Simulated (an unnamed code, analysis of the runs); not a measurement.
**Scatterers in a linear Pt chain**

Aim: how strongly do single defects scatter electrons in this chain?

Main program and level: unnamed code; DFT PBE, plane waves, PAW; relaxation of a chain's period, in the first sound run; inputs show where later runs differ.

Most raw output is cut from this account.

## 1. Starting point

The cell holds 1 atom: 1 Pt. Cell: a = 7.500 Å, b = 7.500 Å, c = 2.530 Å, α = 90.0°, β = 90.0°, γ = 90.0°. Vacuum lies along a and b. The structure's axis is c.

## 2. The relaxed wire

Band widths follow the bond lengths, so the chain is relaxed first. The atoms and the third cell vector are free; the box across stays fixed as vacuum. Moments are seeded so that a magnetic state can form if it lies lower. A Fermi-Dirac smearing is set since the result may be a metal. The pressure printed is a third of the stress's trace over the whole box, vacuum included; only the stress along the axis is relaxed.

File input.yaml:

```yaml
crystal:
  lattice:
    - [7.5, 0.0, 0.0]
    - [0.0, 7.5, 0.0]
    - [0.0, 0.0, 2.5296]
  atoms:
    - { symbol: Pt, position: [0.5, 0.5, 0.0], spin: 0.6 }
magnetization:
  spin_polarized: true
kpoints:
  mp_grid: { grid: [1, 1, 32] }
scf:
  occupations: { method: fermi_dirac, width: 0.05 }
hamiltonian:
  xc: pbe
relax:
  cell: { fix: [a, b, alpha, beta, gamma] }
  max_steps: 60
```

Started as:

```bash
dft run input.yaml --threads 4 --pin off --max-ram 8192MiB --backend cpu --events-out ev --progress --plain --runs-dir out
```

The job ended after 4.2 s (4 threads of Intel Xeon 6975P-C (Granite Rapids), shared host; peak memory 0.48 GiB; 12 s of CPU time).

The steps of the relaxation:

```tsv
step	energy less that of the first step (eV)	largest force component (eV/Å)	pressure (GPa)	volume (Å³)
1	0.0000	0.0000	-1.94	142.29
2	-0.1833	0.0000	-0.87	135.35
3	-0.1956	0.0000	0.61	130.14
4	-0.2083	0.0000	-0.08	132.27
5*	-0.2070	0.0000	-0.08	132.27
```

Relaxation steps marked * repeat the geometry before them on a plane-wave basis chosen anew for their cell, so energy and pressure can jump there.

```tsv
cell as run	before	after	change
c (Å)	2.530	2.352	-7.0 %
```

The relaxed structure:

```xyz
1
Lattice="7.5000 0.0000 0.0000 0.0000 7.5000 0.0000 0.0000 0.0000 2.3515" Properties=species:S:1:pos:R:3
Pt    3.7500    3.7500    0.0000
```

Numbers from this step:

- energy at zero smearing: -12520.4145 eV
- cell length along the wire: 2.352 Å

The cell's length comes to 2.352 Å with no moment.

## 3. The wire at its relaxed period

This step: DFT PBE, plane waves, PAW; channels and complex bands of a perfect chain (unnamed code).

At the relaxed period the Bloch states of the perfect chain are found at each energy: those that move forward count the open channels, and those that decay describe how a disturbance dies away inside the wire itself. An energy step of 0.035 eV is under the 0.039 eV that the program asks for its thermal average at 300 K.

File input.yaml:

```yaml
crystal:
  lattice:
    - [7.5, 0.0, 0.0]
    - [0.0, 7.5, 0.0]
    - [0.0, 0.0, 2.3515161838]
  atoms:
    - { symbol: Pt, position: [0.5, 0.5, 0.0] }
kpoints:
  mp_grid: { grid: [1, 1, 35] }
scf:
  occupations: { method: fermi_dirac, width: 0.05 }
hamiltonian:
  xc: pbe
output:
  transmission:
    e_range: [-2, 2]
    de: 0.035
    kmesh: [1, 1]
    reduced_basis: true
    leads: [[0, 0]]
```

Wall time 3.5 s (4 threads); peak memory 0.48 GiB.

Numbers from this step:

```yaml
energy_at_zero_smearing: -12520.4179 eV
channels_at_the_energy_nearest_the_fermi_level_one_spin: 4
conductance_of_the_lead_as_this_run_defines_it: 4.000 G₀
band_gap: 0 eV
```

Open channels of the lead, one spin against energy, zero at the Fermi level:

```tsv
energy (eV)	open channels of the lead, one spin
-2.000	3
-1.790	3
-1.615	4
-1.405	6
-1.195	6
-0.985	6
-0.810	6
-0.600	6
-0.390	4
-0.215	4
-0.005	4
0.205	4
0.415	3
0.590	3
0.800	3
1.010	1
1.185	1
1.395	1
1.605	1
1.815	1
```

The slowest values at each energy, most degenerate partners merged, listed up to 1.5 1/Å. The Im kz of the slowest decaying states by energy, zero at the Fermi level:

```tsv
energy (eV)	decay 1 (Å⁻¹)	decay 2 (Å⁻¹)	decay 3 (Å⁻¹)	decay 4 (Å⁻¹)
-2.000	0.297	0.522	0.526	1.42
-1.790	0.109	0.377	0.381	1.40
-1.615	0.155	0.166	1.39	1.40
-1.405	1.37	1.38	-	-
-1.195	1.35	1.35	-	-
-0.985	1.33	1.33	1.48	-
-0.810	1.31	1.32	1.47	-
-0.600	1.29	1.29	1.45	-
-0.390	0.173	0.174	1.27	1.27
-0.215	0.347	0.347	1.25	1.25
-0.005	0.465	0.465	1.23	1.23
0.205	0.549	0.549	1.21	1.21
0.415	0.0992	0.614	0.614	1.18
0.590	0.204	0.659	0.659	1.16
0.800	0.279	0.705	0.705	1.14
1.010	0.0724	0.335	0.745	0.745
1.185	0.122	0.373	0.773	0.773
1.395	0.157	0.412	0.804	0.804
1.605	0.180	0.445	0.831	0.831
1.815	0.196	0.473	0.856	0.856
```

By hand: the program gives 5.5098 × 10^14 S/m² over the cell's cross-section of 56.25 Å² = 5.625 × 10^-19 m², so one cell conducts 3.099 × 10^-4 S. Divided by G0 = 2e²/h = 7.748 × 10^-5 S this is 4.00 G0, a resistance of 3.23 kΩ.

At the computed energy nearest the Fermi level there are 4 channels a spin, and the thermal average gives 4.00 G₀.

## 4. Relaxation of the scattering region, spin none

This step: DFT PBE, plane waves, PAW; relaxation of a junction in a chain, ends held (unnamed code).

System of this step: linear Pt chain, two Pt replaced by Ga, 3 periods apart. The cell holds 13 atoms: 11 Pt and 2 Ga. Its edges and angles: a = 7.500 Å, b = 7.500 Å, c = 30.066 Å, α = 90.0°, β = 90.0°, γ = 90.0°. Regions: held atoms, 8 atoms (8 Pt); free atoms, 5 atoms (3 Pt and 2 Ga). Vacuum lies along a and b. The structure's axis is c.

5 atoms at the defect are free to relax, while 8 stay where the perfect chain has them, so that the ends still repeat as a lead.

File input.yaml:

```yaml
crystal:
  lattice:
    - [7.5, 0.0, 0.0]
    - [0.0, 7.5, 0.0]
    - [0.0, 0.0, 30.0657103892]
  atoms:
    - { symbol: Pt, position: [0.5, 0.5, 0.0] }
    - { symbol: Pt, position: [0.5, 0.5, 0.07821256] }
    - { symbol: Pt, position: [0.5, 0.5, 0.15642512] }
    - { symbol: Pt, position: [0.5, 0.5, 0.234637681] }
    - { symbol: Pt, position: [0.5, 0.5, 0.312850241] }
    - { symbol: Ga, position: [0.5, 0.5, 0.38687198] }
    - { symbol: Pt, position: [0.5, 0.5, 0.46089372] }
    - { symbol: Pt, position: [0.5, 0.5, 0.53910628] }
    - { symbol: Ga, position: [0.5, 0.5, 0.61312802] }
    - { symbol: Pt, position: [0.5, 0.5, 0.687149759] }
    - { symbol: Pt, position: [0.5, 0.5, 0.765362319] }
    - { symbol: Pt, position: [0.5, 0.5, 0.84357488] }
    - { symbol: Pt, position: [0.5, 0.5, 0.92178744] }
kpoints:
  mp_grid: { grid: [1, 1, 2] }
scf:
  occupations: { method: fermi_dirac, width: 0.05 }
hamiltonian:
  xc: pbe
relax:
  constraints: [{ sites: [0, 1, 2, 3, 9, 10, 11, 12] }]
  f_tol: 0.03
  max_steps: 40
```

The job ended after 14 s (4 threads; peak memory 2.4 GiB; 52 s of CPU time).

The steps of the relaxation:

```tsv
step	energy less that of the first step (eV)	largest force component (eV/Å)
1	0.0000	1.0893
2	-0.0292	0.2665
3	-0.0335	0.0855
4	-0.0336	0.0013
```

The atoms that moved most (Å):

```tsv
atom	dx	dy	dz	length
Pt5	0.000	0.000	-0.042	0.042
Pt7	0.000	0.000	-0.030	0.030
Ga9	0.000	0.000	-0.025	0.025
Ga6	0.000	0.000	-0.011	0.011
Pt8	0.000	0.000	-0.007	0.007
```

This step gave:

| Item | Value |
| --- | --- |
| energy at zero smearing | -145289.6119 eV |

The largest force component on a free atom ends at 0.001 eV/Å, under the limit of 0.03. The first Ga ends nearest to Pt at 2.21 Å and Pt at 2.26 Å.

## 5. Transmission

This step: DFT PBE, plane waves, PAW; transmission of a junction in a chain (unnamed code).

The cell is now read as a scatterer between two semi-infinite leads, named by two sites one period apart. The scattering states in its self-consistent potential are matched to the leads' states at each energy. One point across is taken, as for a wire in vacuum.

File input.yaml:

```yaml
crystal:
  lattice:
    - [7.5, 0.0, 0.0]
    - [0.0, 7.5, 0.0]
    - [0.0, 0.0, 30.0657103892]
  atoms:
    - { symbol: Pt, position: [0.5, 0.5, 0.0] }
    - { symbol: Pt, position: [0.5, 0.5, 0.07821256] }
    - { symbol: Pt, position: [0.5, 0.5, 0.15642512] }
    - { symbol: Pt, position: [0.5, 0.5, 0.234637681] }
    - { symbol: Pt, position: [0.5, 0.5, 0.311459923] }
    - { symbol: Ga, position: [0.5, 0.5, 0.3865035439] }
    - { symbol: Pt, position: [0.5, 0.5, 0.4599118354] }
    - { symbol: Pt, position: [0.5, 0.5, 0.538859828] }
    - { symbol: Ga, position: [0.5, 0.5, 0.6123104753] }
    - { symbol: Pt, position: [0.5, 0.5, 0.687149759] }
    - { symbol: Pt, position: [0.5, 0.5, 0.765362319] }
    - { symbol: Pt, position: [0.5, 0.5, 0.84357488] }
    - { symbol: Pt, position: [0.5, 0.5, 0.92178744] }
kpoints:
  mp_grid: { grid: [1, 1, 4] }
scf:
  occupations: { method: fermi_dirac, width: 0.05 }
hamiltonian:
  xc: pbe
output:
  transmission:
    e_range: [-2, 2]
    de: 0.035
    kmesh: [1, 1]
    reduced_basis: true
    leads: [[12, 0]]
  dos: { projected: true, e_range: [-4, 3] }
  write_potential: true
  write_density: true
  volumetric_format: npy
  elf: true
```

Run time: 33 s. Hardware: 4 threads; peak memory 2.8 GiB.

Numbers from this step:

```
energy at zero smearing                                      : -145289.6002 eV
transmission at the energy nearest the Fermi level, one spin : 0.3503
step of the lead's Hamiltonian                               : 37.8 meV
conductance of the junction                                  : 0.4417 G₀
```

The transmission, one spin by energy, zero at the Fermi level:

```tsv
energy (eV)	transmission, one spin
-2.00	0.890
-1.90	0.864
-1.79	0.872
-1.69	0.885
-1.58	0.880
-1.48	0.874
-1.37	0.861
-1.23	0.792
-1.12	0.612
-1.02	0.238
-0.92	0.259
-0.81	0.742
-0.70	1.50
-0.60	2.48
-0.49	1.93
-0.39	1.24
-0.28	0.876
-0.18	0.584
-0.07	0.213
-0.01	0.350
0.07	0.823
0.17	1.05
0.24	1.06
0.28	1.06
0.38	1.02
0.48	0.983
0.59	0.954
0.69	0.935
0.80	0.924
0.91	0.922
1.01	0.928
1.11	0.936
1.22	0.946
1.36	0.961
1.47	0.972
1.57	0.982
1.68	0.991
1.78	0.997
1.89	1.000
1.99	0.999
```

Table of open channels of the lead, one spin by energy, zero at the Fermi level:

```tsv
energy (eV)	open channels of the lead, one spin
-2.000	3
-1.790	4
-1.615	6
-1.405	6
-1.195	6
-0.985	6
-0.810	6
-0.600	6
-0.390	4
-0.215	4
-0.005	4
0.205	4
0.415	3
0.590	3
0.800	3
1.010	1
1.185	1
1.395	1
1.605	1
1.815	1
```

Projected DOS an atom over height of the atomic layer and energy from the Fermi level. Layers: Pt Pt Pt Pt Pt Ga Pt Pt Ga Pt Pt Pt Pt (hydrogen named only where alone); broadened by a Gaussian of 0.15 eV, since few k-points sample the long cell.

Values in states/eV, 22 rows by 13 columns, each cell a mean:
```
0.05 0.15 0.20 0.08 0.09 0.21 0.07 0.07 0.21 0.09 0.08 0.21 0.15
0.09 0.19 0.21 0.10 0.12 0.23 0.10 0.10 0.23 0.13 0.10 0.21 0.19
0.56 0.64 0.50 0.25 0.22 0.25 0.14 0.14 0.25 0.22 0.25 0.51 0.63
1.95 1.78 1.31 0.80 0.36 0.31 0.21 0.21 0.30 0.35 0.81 1.31 1.77
1.56 1.41 1.26 1.15 0.58 0.39 0.57 0.58 0.39 0.57 1.16 1.26 1.40
1.18 1.42 2.27 2.74 1.69 0.49 2.32 2.34 0.49 1.66 2.74 2.30 1.45
1.16 0.92 1.68 2.22 1.91 0.35 6.23 6.30 0.34 2.50 2.45 1.75 0.96
3.18 2.63 1.81 3.34 6.34 0.48 5.79 5.85 0.47 7.84 3.56 1.85 2.62
4.97 4.60 2.85 3.63 6.88 0.81 6.59 6.58 0.80 6.22 3.17 2.95 4.49
4.04 3.48 4.31 2.51 3.86 0.84 6.23 6.19 0.84 3.72 3.41 4.14 3.47
3.16 3.41 3.06 3.65 2.93 0.41 1.61 1.62 0.40 2.75 4.58 2.59 3.53
4.06 5.29 3.92 5.66 3.33 0.42 0.70 0.68 0.43 3.06 5.28 4.67 5.01
3.42 5.00 5.58 4.45 2.02 0.32 0.31 0.30 0.32 1.80 3.44 5.69 5.20
1.89 1.73 2.28 1.22 0.75 0.17 0.17 0.17 0.17 0.71 0.87 2.00 1.69
2.03 0.20 2.00 0.25 1.69 0.25 0.43 0.40 0.26 1.93 0.32 1.91 0.21
1.13 0.18 1.15 0.22 1.03 0.30 1.97 1.94 0.32 1.17 0.29 1.10 0.20
0.33 0.72 0.56 0.45 0.78 0.34 4.26 4.22 0.36 0.82 0.64 0.40 0.81
0.21 1.66 0.82 0.90 1.51 0.33 1.58 1.60 0.33 1.57 1.36 0.42 1.90
0.54 0.87 0.37 0.76 0.79 0.26 0.28 0.31 0.24 0.76 0.95 0.32 0.83
2.02 1.06 0.31 1.80 1.12 0.26 0.20 0.22 0.24 0.92 1.95 0.71 0.53
1.20 0.76 0.78 1.58 0.83 0.21 0.18 0.19 0.20 0.65 1.54 1.12 0.66
0.30 0.94 2.41 2.56 0.91 0.21 0.14 0.14 0.21 0.61 2.12 2.85 1.71
```
Columns: height of the atomic layer (Å) from 0 to 27.7; rows upwards: energy from the Fermi level (eV) from -3.98 to 1.47.

ELF in the ca plane at fractional y = 0.500, with atoms of Pt and Ga within 0.2 Å of it. It is the smooth field of the valence electrons, not physical close to the nuclei.

Values, 11 rows by 16 columns, each cell a mean:
```
0.01 0.01 0.01 0.00 0.01 0.01 0.01 0.01 0.00 0.00 0.00 0.02 0.01 0.02 0.01 0.00
0.04 0.03 0.06 0.03 0.05 0.04 0.04 0.06 0.03 0.02 0.04 0.06 0.04 0.05 0.05 0.03
0.16 0.13 0.19 0.12 0.17 0.14 0.14 0.18 0.14 0.16 0.16 0.17 0.12 0.15 0.17 0.16
0.30 0.26 0.33 0.25 0.31 0.27 0.28 0.32 0.34 0.32 0.35 0.31 0.23 0.27 0.31 0.35
0.49 0.35 0.57 0.32 0.53 0.40 0.43 0.51 0.35 0.20 0.38 0.57 0.33 0.48 0.48 0.32
0.59 0.41 0.68 0.37 0.64 0.49 0.53 0.61 0.30 0.12 0.38 0.67 0.40 0.58 0.56 0.24
0.42 0.33 0.49 0.30 0.46 0.35 0.38 0.44 0.36 0.26 0.39 0.49 0.30 0.41 0.43 0.35
0.27 0.23 0.30 0.22 0.28 0.24 0.24 0.28 0.30 0.31 0.30 0.27 0.20 0.24 0.28 0.32
0.12 0.09 0.14 0.08 0.13 0.10 0.10 0.14 0.09 0.10 0.11 0.13 0.09 0.11 0.13 0.10
0.03 0.02 0.04 0.02 0.03 0.02 0.03 0.04 0.01 0.01 0.02 0.04 0.02 0.03 0.04 0.01
0.00 0.00 0.01 0.00 0.01 0.00 0.01 0.01 0.00 0.00 0.00 0.01 0.01 0.01 0.01 0.00
```
Columns run along c (16.0 Å, from fractional 0.08 to 0.62 of the cell), rows up along a (7.5 Å). Atoms in or near the plane, at fractional coordinates: Pt at (0.16, 0.50), Pt at (0.23, 0.50), Pt at (0.31, 0.50), Ga at (0.39, 0.50), Pt at (0.46, 0.50), Pt at (0.54, 0.50), Ga at (0.61, 0.50).

Valence density in the ca plane at fractional y = 0.500, with atoms of Pt and Ga within 0.2 Å of it. It is the smooth field of the valence electrons, not physical close to the nuclei.

Values in e/Å³, 11 rows by 16 columns, each cell a mean:
```
 0  0  0  0  0  0  0  0  0  0  0  0  0  0  0  0
 0  0  0  0  0  0  0  0  0  0  0  0  0  0  0  0
 0  0  0  0  0  0  0  0  0  0  0  0  0  0  0  0
 0  0  0  0  0  0  0  0  0  0  0  0  0  0  0  0
 3  1  5  1  4  2  2  4  1  4  1  5  1  3  3  1
 7  2  9  2  8  4  5  7  1 18  1  9  2  6  6  4
 2  1  3  1  2  1  1  2  0  1  0  3  1  2  2  1
 0  0  0  0  0  0  0  0  0  0  0  0  0  0  0  0
 0  0  0  0  0  0  0  0  0  0  0  0  0  0  0  0
 0  0  0  0  0  0  0  0  0  0  0  0  0  0  0  0
 0  0  0  0  0  0  0  0  0  0  0  0  0  0  0  0
```
Columns run along c (16.0 Å, from fractional 0.08 to 0.62 of the cell), rows up along a (7.5 Å). Atoms in or near the plane, at fractional coordinates: Pt at (0.16, 0.50), Pt at (0.23, 0.50), Pt at (0.31, 0.50), Ga at (0.39, 0.50), Pt at (0.46, 0.50), Pt at (0.54, 0.50), Ga at (0.61, 0.50).

Electrostatic potential energy in the ca plane at fractional y = 0.500, with atoms of Pt and Ga within 0.2 Å of it. With pseudopotentials it is smooth inside the atoms' cores, unlike the true potential.

Values in eV, 11 rows by 16 columns, each cell a mean:
```
  3   3   3   3   3   3   3   3   3   3   3   3   3   3   3   3
  3   3   3   3   3   3   3   3   3   2   3   3   3   3   3   3
  3   3   3   3   3   3   3   3   2   2   2   3   3   3   3   2
 -2   0  -3   0  -3  -1  -1  -2  -1  -3   0  -3   0  -2  -1  -1
-40 -17 -51 -13 -46 -26 -31 -41 -12 -22 -13 -50 -17 -37 -35 -14
-61 -31 -73 -25 -68 -44 -51 -63 -18 -25 -24 -73 -31 -58 -55 -20
-25 -10 -33  -7 -30 -16 -19 -26  -8 -17  -7 -32  -9 -23 -21 -10
  1   2   0   2   0   1   1   1   1  -1   1   0   2   1   1   0
  3   3   3   3   3   3   3   3   2   2   3   3   3   3   3   2
  3   3   3   3   3   3   3   3   3   3   3   3   3   3   3   3
  3   3   3   3   3   3   3   3   3   3   3   3   3   3   3   3
```
Columns run along c (16.0 Å, from fractional 0.08 to 0.62 of the cell; values clipped at the 3rd and 97th percentile), rows up along a (7.5 Å). Atoms in or near the plane, at fractional coordinates: Pt at (0.16, 0.50), Pt at (0.23, 0.50), Pt at (0.31, 0.50), Ga at (0.39, 0.50), Pt at (0.46, 0.50), Pt at (0.54, 0.50), Ga at (0.61, 0.50).

By hand: the program gives 6.0835 × 10^13 S/m² over the cell's cross-section of 56.25 Å² = 5.625 × 10^-19 m², so one cell conducts 3.422 × 10^-5 S. Divided by G0 = 2e²/h = 7.748 × 10^-5 S this is 0.442 G0, a resistance of 29.2 kΩ.

The conductance is 0.442 G₀, with 4 channels a spin open in the lead; the transmission at the nearest energy alone would give 0.350 G₀, so T(E) varies within the thermal window. The lead's Hamiltonian steps by 37.8 meV, which the program calls too much for a lead. The largest term of the program's error estimate is 88 %.

## 6. Landauer integrals

This step: Landauer integrals over the computed T(E), interpolated linearly between its energies (analysis of the runs above).

Conductance and thermopower are moments of T(E) over the thermal window; sliding the window along E stands for a gate that leaves T(E) rigid.

This step gave:

```yaml
conductance_at_300_k_interpolated_from_t_e: 0.4463 G₀
thermopower_at_300_k: -66.75 μV/K
lorenz_number_over_l0: 1.092
```

T(E) held rigid; rough near sharp steps of T(E). Table of conductance at 300 K by shift of the leads' level:

shift of the leads' level (eV), conductance at 300 K (G₀) and a bar from the least value:
```
    -1.65       0.88 #########
    -1.55       0.88 #########
    -1.45       0.87 #########
    -1.40       0.86 #########
    -1.30       0.83 #########
    -1.20       0.74 #######
    -1.10       0.52 ####
    -1.05       0.36 ##
    -0.95       0.24 
    -0.85       0.56 #####
    -0.75       1.17 ##############
    -0.65       2.02 ##########################
    -0.60       2.29 ##############################
    -0.50       1.96 #########################
    -0.40       1.33 ################
    -0.30       0.93 ##########
    -0.20       0.64 ######
    -0.15       0.48 ####
    -0.05       0.30 #
     0.05       0.70 #######
     0.15       1.00 ###########
     0.20       1.05 ############
     0.30       1.05 ############
     0.40       1.02 ###########
     0.50       0.98 ###########
     0.60       0.95 ##########
     0.65       0.94 ##########
     0.75       0.93 ##########
     0.85       0.92 ##########
     0.95       0.92 ##########
     1.05       0.93 ##########
     1.10       0.93 ##########
     1.20       0.94 ##########
     1.30       0.95 ##########
     1.40       0.97 ###########
     1.45       0.97 ###########
     1.55       0.98 ###########
     1.65       0.99 ###########
```

T(E) held rigid; rough near sharp steps of T(E). Thermopower at 300 K against shift of the leads' level:

```tsv
shift of the leads' level (eV)	thermopower at 300 K (μV/K)
-1.6	0.421
-1.4	1.54
-1.2	14.5
-1.0	38.5
-0.8	-53.1
-0.6	-7.47
-0.4	28.3
-0.2	34.5
0.0	-66.8
0.2	-3.83
0.4	2.80
0.6	1.68
0.8	0.558
1.0	-0.512
1.2	-0.770
1.4	-0.800
1.6	-0.632
```

The two levels move by half the bias each and T(E) is held rigid. Table of current from the zero-bias T(E) by bias:

```tsv
bias (V)	current from the zero-bias T(E) (μA)
0.000	0
0.100	3.59
0.200	7.89
0.300	13.2
0.400	19.3
0.500	26.1
0.600	33.5
0.700	41.5
0.800	50.2
0.900	59.8
1.000	70.5
1.100	82.5
1.200	95.1
1.300	107
1.400	118
1.500	127
1.600	134
1.700	140
1.800	146
1.900	150
2.000	155
```

By hand, Mott's formula: S = −(π²k²T/3e) d ln T/dE, and π²k²T/3e = 7.33 μV/K × eV at 300 K. The computed T is 0.213 at -0.075 eV and 0.823 at +0.065 eV, so d ln T/dE ≈ 9.67 per eV and S ≈ -70.9 μV/K, against -66.8 from the integrals.

The thermopower is -66.8 μV/K. The Lorenz ratio is 1.09, where the Wiedemann-Franz law gives 1. Moving the level by up to 0.1 eV either way gives -67 to 41 μV/K.

(Continued in part 2 of 3.)

[Logs are printed without paths, hosts, clocks, repeated set-up lines and the standing remarks that a program may print on its own settings, such as how far it seeks lower states.]

[Hosts, paths, dates, database ids (printed as entryN), source tags and the programs' standing remarks are cut or masked in the printed files.]
